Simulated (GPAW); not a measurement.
# alpha-Ga2S3 ferroelectric layer monolayer: dipole along the normal against field, fitted and tested on a withheld row

System: alpha-Ga2S3 ferroelectric layer monolayer, 3 S and 2 Ga in the cell. Cell as run: a = 3.654, b = 3.654, c = 19.990 Å, angles 90.0, 90.0, 120.0°, 5 atoms. From the study “Alpha-Ga2S3 ferroelectric layer monolayer in an electric field”.

Method: GPAW, PAW setups; layer in a repeated cell with vacuum, relaxation of atoms and in-plane cell; induced dipole against applied field (GPAW 26.7.0). Settings shared by all rows: cutoff 400 eV. The levels nearest the Fermi level on the mesh lie 1.61 eV apart, so the slab is gapped there: the smearing puts the Fermi level inside the gap, and from either face the ionisation energy is the work function plus 0.86 eV. Both are Kohn-Sham levels on the mesh, and semilocal gaps are too small, so the affinity tends to come out too large and the ionisation energy too small. The relaxation of atoms and cell ran in a fully periodic cell without the dipole layer, so the atoms of this polar layer felt a small spurious field. The layer's cell and atoms come from the relaxation; spin-orbit coupling and temperature are left out.

Computed values, one withheld:

```csv
field (V/Å),dipole along the normal (e·Å)
-0.2,-0.1900
-0.1,-0.1420
-0.05,-0.1180
0,-0.0943
0.05,-0.0699
0.1,-0.0459
0.2,0.0022
0.3,?
```

Q: What dipole along the normal should the row at field = 0.3 V/Å hold? Fit a suitable law to the other rows.

**Law.** In a weak field the induced dipole is proportional to the field, so the points should lie on a straight line whose intercept is the permanent dipole. In symbols, p = c0 + c1 F, with dipole along the normal in e·Å.

**Fit.** Least squares on 7 rows: the means are -3.9651e-18 for F and -0.0939857 for the value; the sums about the means are Sxx = 0.105 and Sxy = 0.050455. So c1 = Sxy/Sxx = 0.480524 and c0 = -0.0939857 − c1 × (-3.9651e-18) = -0.093986.

```csv
field (V/Å),computed,fit,computed − fit
-0.2,-0.1900,-0.19009,0.00009
-0.1,-0.1420,-0.14204,0.00004
-0.05,-0.1180,-0.11801,0.00001
0,-0.0943,-0.09399,-0.00031
0.05,-0.0699,-0.06996,0.00006
0.1,-0.0459,-0.04593,0.00003
0.2,0.0022,0.00212,0.00008
```

The slope, 0.481 e Å²/V, is the response of the cell; times 14.40 eV Å it is a polarisability volume α of 6.92 Å³. Over the cell's area of 11.57 Å², 4πα/A = 7.52 Å, which in a slab model is d (1 − 1/ε).

**Prediction.** At field = 0.3 V/Å the law predicts 0.05017 e·Å. The computed value is 0.0504 e·Å, 0.00023 above the prediction (0.5 % of it). The row lies beyond the fitted rows, so this is an extrapolation. The miss is 1.7 times the rms residual of the fit, 0.00013.

Wall times in the study that this comes from, which may hold more runs than are used here (GPAW, whole script, PBE, Ga2S3, 5 atoms, k-mesh 9×9, cutoff 400 eV): 8 runs, 21 to 51 s each, on 1 thread of AMD EPYC 7B13 (Zen 3), shared host.

[Logs are printed without paths, hosts, clocks, repeated set-up lines and the standing remarks that a program may print on its own settings, such as how far it seeks lower states.]

[Hosts, paths, dates, database ids (printed as entryN), source tags and the programs' standing remarks are cut or masked in the printed files.]
